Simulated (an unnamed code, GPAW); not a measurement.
# Screening of a field by honeycomb AsSb bilayer, like faces together, part 3 of 3

How does honeycomb AsSb bilayer, like faces together screen a perpendicular field?

GPAW 26.7.0 and the unnamed code; unnamed-code plane waves; layer without images along its normal, relaxation of atoms and in-plane cell, with D3(BJ) dispersion (the session's first sound run).

So far. Step 5 (In a field): The dipole is now -0.0681 e Å, against -0.0090 in the run without a field.

**8. Field on**

Level of this step: GPAW, PAW setups; slab in vacuum (GPAW).

File run.py:

```python
import json
import numpy as np
from ase import Atoms
from gpaw import GPAW, PW
from gpaw.external import ConstantElectricField

slab = Atoms(
    ['Sb', 'As', 'Sb', 'As'],
    positions=[
        [1.92858, 1.11347, 8.00000],
        [0.00000, 2.22693, 9.51411],
        [0.00000, -0.00000, 13.48862],
        [1.92858, 1.11347, 11.97918]],
    cell=[[3.85716, -0.0, 0.0], [-1.92858, 3.3404, 0.0], [0.0, 0.0, 21.4886]],
    pbc=[True, True, False])

slab.calc = GPAW(mode=PW(400), xc='PBE', kpts={'size': (9, 9, 1), 'gamma': True},
                 occupations={'name': 'fermi-dirac', 'width': 0.05}, nbands='160%',
                 convergence={'density': 1e-05}, maxiter=200,
                 poissonsolver={'dipolelayer': 'xy'},
                 external=ConstantElectricField(0.1, [0, 0, 1]),
                 symmetry={'tolerance': 1e-3}, txt='slab.txt')
result = {}
energy = slab.get_potential_energy()
fermi = slab.calc.get_fermi_level()
v = slab.calc.get_electrostatic_potential().mean((0, 1)) - fermi
n = slab.calc.get_pseudo_density().mean((0, 1))
L = slab.cell[2, 2]
z = np.arange(len(v)) * L / len(v)
low, high = slab.positions[:, 2].min(), slab.positions[:, 2].max()
below, above = np.interp([low - 5.8, high + 5.8], z, v)
slopes = [np.interp(x, z, np.gradient(v, z)) for x in (low - 5.8, high + 5.8)]
eps = np.array([[slab.calc.get_eigenvalues(k, s) for k in range(len(slab.calc.get_ibz_k_points()))]
                for s in range(slab.calc.get_number_of_spins())]) - fermi
top, bottom = eps[eps < 0].max(), eps[eps > 0].min()
dipole = slab.get_dipole_moment()[2]
print(f'energy {energy:.4f} eV, Fermi level {fermi:.4f} eV, dipole {dipole:.5f} e A')
print(f'potential 5.8 A off the faces, from the Fermi level: lower {below:.4f} eV, upper {above:.4f} eV')
print(f'slope of the potential there: lower {slopes[0]:.5f}, upper {slopes[1]:.5f} eV/A')
print(f'nearest levels on the mesh: {top:.4f} and {bottom:.4f} eV')
print('magnetic moment', round(slab.get_magnetic_moment(), 3))
result.update(energy=energy, fermi=fermi, dipole=dipole, below=below, above=above, slopes=slopes, edges=[top, bottom],
              z=z.tolist(), v=v.tolist(), n=n.tolist(), positions=slab.positions.tolist(),
              forces=slab.get_forces(apply_constraint=False).tolist(), moments=slab.get_magnetic_moments().tolist())
json.dump(result, open('result.json', 'w'))
```

On the command line:

```bash
$ OMP_NUM_THREADS=1 OPENBLAS_NUM_THREADS=1 python run.py
```

The log of the run:

```text
energy -17.7032 eV, Fermi level 0.0274 eV, dipole 0.05040 e A
potential 5.8 A off the faces, from the Fermi level: lower 4.4512 eV, upper 3.7434 eV
slope of the potential there: lower -0.00014, upper 0.00010 eV/A
nearest levels on the mesh: -0.1594 and 0.1595 eV
magnetic moment 0.0
```

The dipole is now 0.0504 e Å, against -0.0090 in the run without a field.

**9. Field on**

run.py: that of step 8 with these lines changed.

```diff
@@ -20,3 +20,3 @@
                  poissonsolver={'dipolelayer': 'xy'},
-                 external=ConstantElectricField(0.1, [0, 0, 1]),
+                 external=ConstantElectricField(0.2, [0, 0, 1]),
                  symmetry={'tolerance': 1e-3}, txt='slab.txt')
```

The log of the run:

```text
energy -17.7112 eV, Fermi level 0.0239 eV, dipole 0.10969 e A
potential 5.8 A off the faces, from the Fermi level: lower 4.8728 eV, upper 3.3323 eV
slope of the potential there: lower -0.00019, upper 0.00008 eV/A
nearest levels on the mesh: -0.1580 and 0.1580 eV
magnetic moment 0.0
```

The electrostatic potential energy of an electron (without an applied field's), less the Fermi level, planar mean oscillates, so the rows of the table below give means over windows of 1.93 Å about each position, cut where the curve ends. Its maxima inside the range that stand out by 2 % of the span (Å: eV): 0.6: 4.87, 8.8: -5.73, 10.7: 2.10, 12.7: -6.42. Its minima: 8.1: -16.0, 9.5: -12.1, 12.0: -12.5, 13.4: -16.9.

The electrostatic potential energy of an electron (without an applied field's), less the Fermi level, planar mean by z; means over each step:

| z (Å) | electrostatic potential energy of an electron (without an applied field's), less the Fermi level, planar mean (eV) |
| --- | --- |
| 0.96 | 4.80 |
| 2.90 | 4.87 |
| 4.83 | 4.83 |
| 6.76 | 0.642 |
| 8.69 | -10.6 |
| 10.62 | -1.59 |
| 12.55 | -10.5 |
| 14.48 | -3.18 |
| 16.41 | 3.28 |
| 18.34 | 3.33 |
| 20.27 | 3.34 |

The dipole is now 0.110 e Å, against -0.0090 in the run without a field.

**10. In a field**

run.py: that of step 9 with these lines changed.

```diff
@@ -20,3 +20,3 @@
                  poissonsolver={'dipolelayer': 'xy'},
-                 external=ConstantElectricField(0.2, [0, 0, 1]),
+                 external=ConstantElectricField(0.3, [0, 0, 1]),
                  symmetry={'tolerance': 1e-3}, txt='slab.txt')
```

The log of the run:

```text
energy -17.7251 eV, Fermi level 0.0187 eV, dipole 0.16907 e A
potential 5.8 A off the faces, from the Fermi level: lower 5.2980 eV, upper 2.9237 eV
slope of the potential there: lower -0.00025, upper 0.00008 eV/A
nearest levels on the mesh: -0.1565 and 0.1565 eV
magnetic moment 0.0
```

The dipole is now 0.169 e Å, against -0.0090 in the run without a field.

**11. The series**

The members are put on one axis.

This step: induced dipole against applied field (GPAW 26.7.0).

Dipole along the normal against field:

```
field (V/Å)  dipole along the normal (e·Å)
     -0.200                         -0.127
     -0.100                        -0.0681
     -0.050                        -0.0385
      0.000                       -0.00896
      0.050                         0.0208
      0.100                         0.0504
      0.200                          0.110
      0.300                          0.169
```

**12. What came out**

| Property | Result |
| --- | --- |
| work function, upper and lower face | 4.157 and 4.033 eV |
| dipole along the normal | -0.00896 e Å |
| induced dipole per field | 0.593 e Å per V/Å |
| out-of-plane polarisability per area, α/(ε0 A) | 8.33 Å |

In words: The field induces 0.593 e Å per V/Å, a polarisable thickness α/(ε0 A) of 8.33 Å beside 5.49 Å between the outermost nuclei. A perfect conductor would give the distance between its two image planes; a dielectric of thickness t gives t(1 - 1/ε). The two faces differ by 0.12 eV, the step that the slab's dipole makes (e p/(ε0 A) gives 0.13 eV), so the dipole layer is needed. The induced dipole is linear in the field over this range. The layers' spacing was relaxed with a D3(BJ) dispersion term, which the later single points do not need. The layer's cell and atoms come from the relaxation; spin-orbit coupling and temperature are left out.

[Logs are printed without paths, hosts, clocks, repeated set-up lines and the standing remarks that a program may print on its own settings, such as how far it seeks lower states.]

[Hosts, paths, dates, database ids (printed as entryN), source tags and the programs' standing remarks are cut or masked in the printed files.]
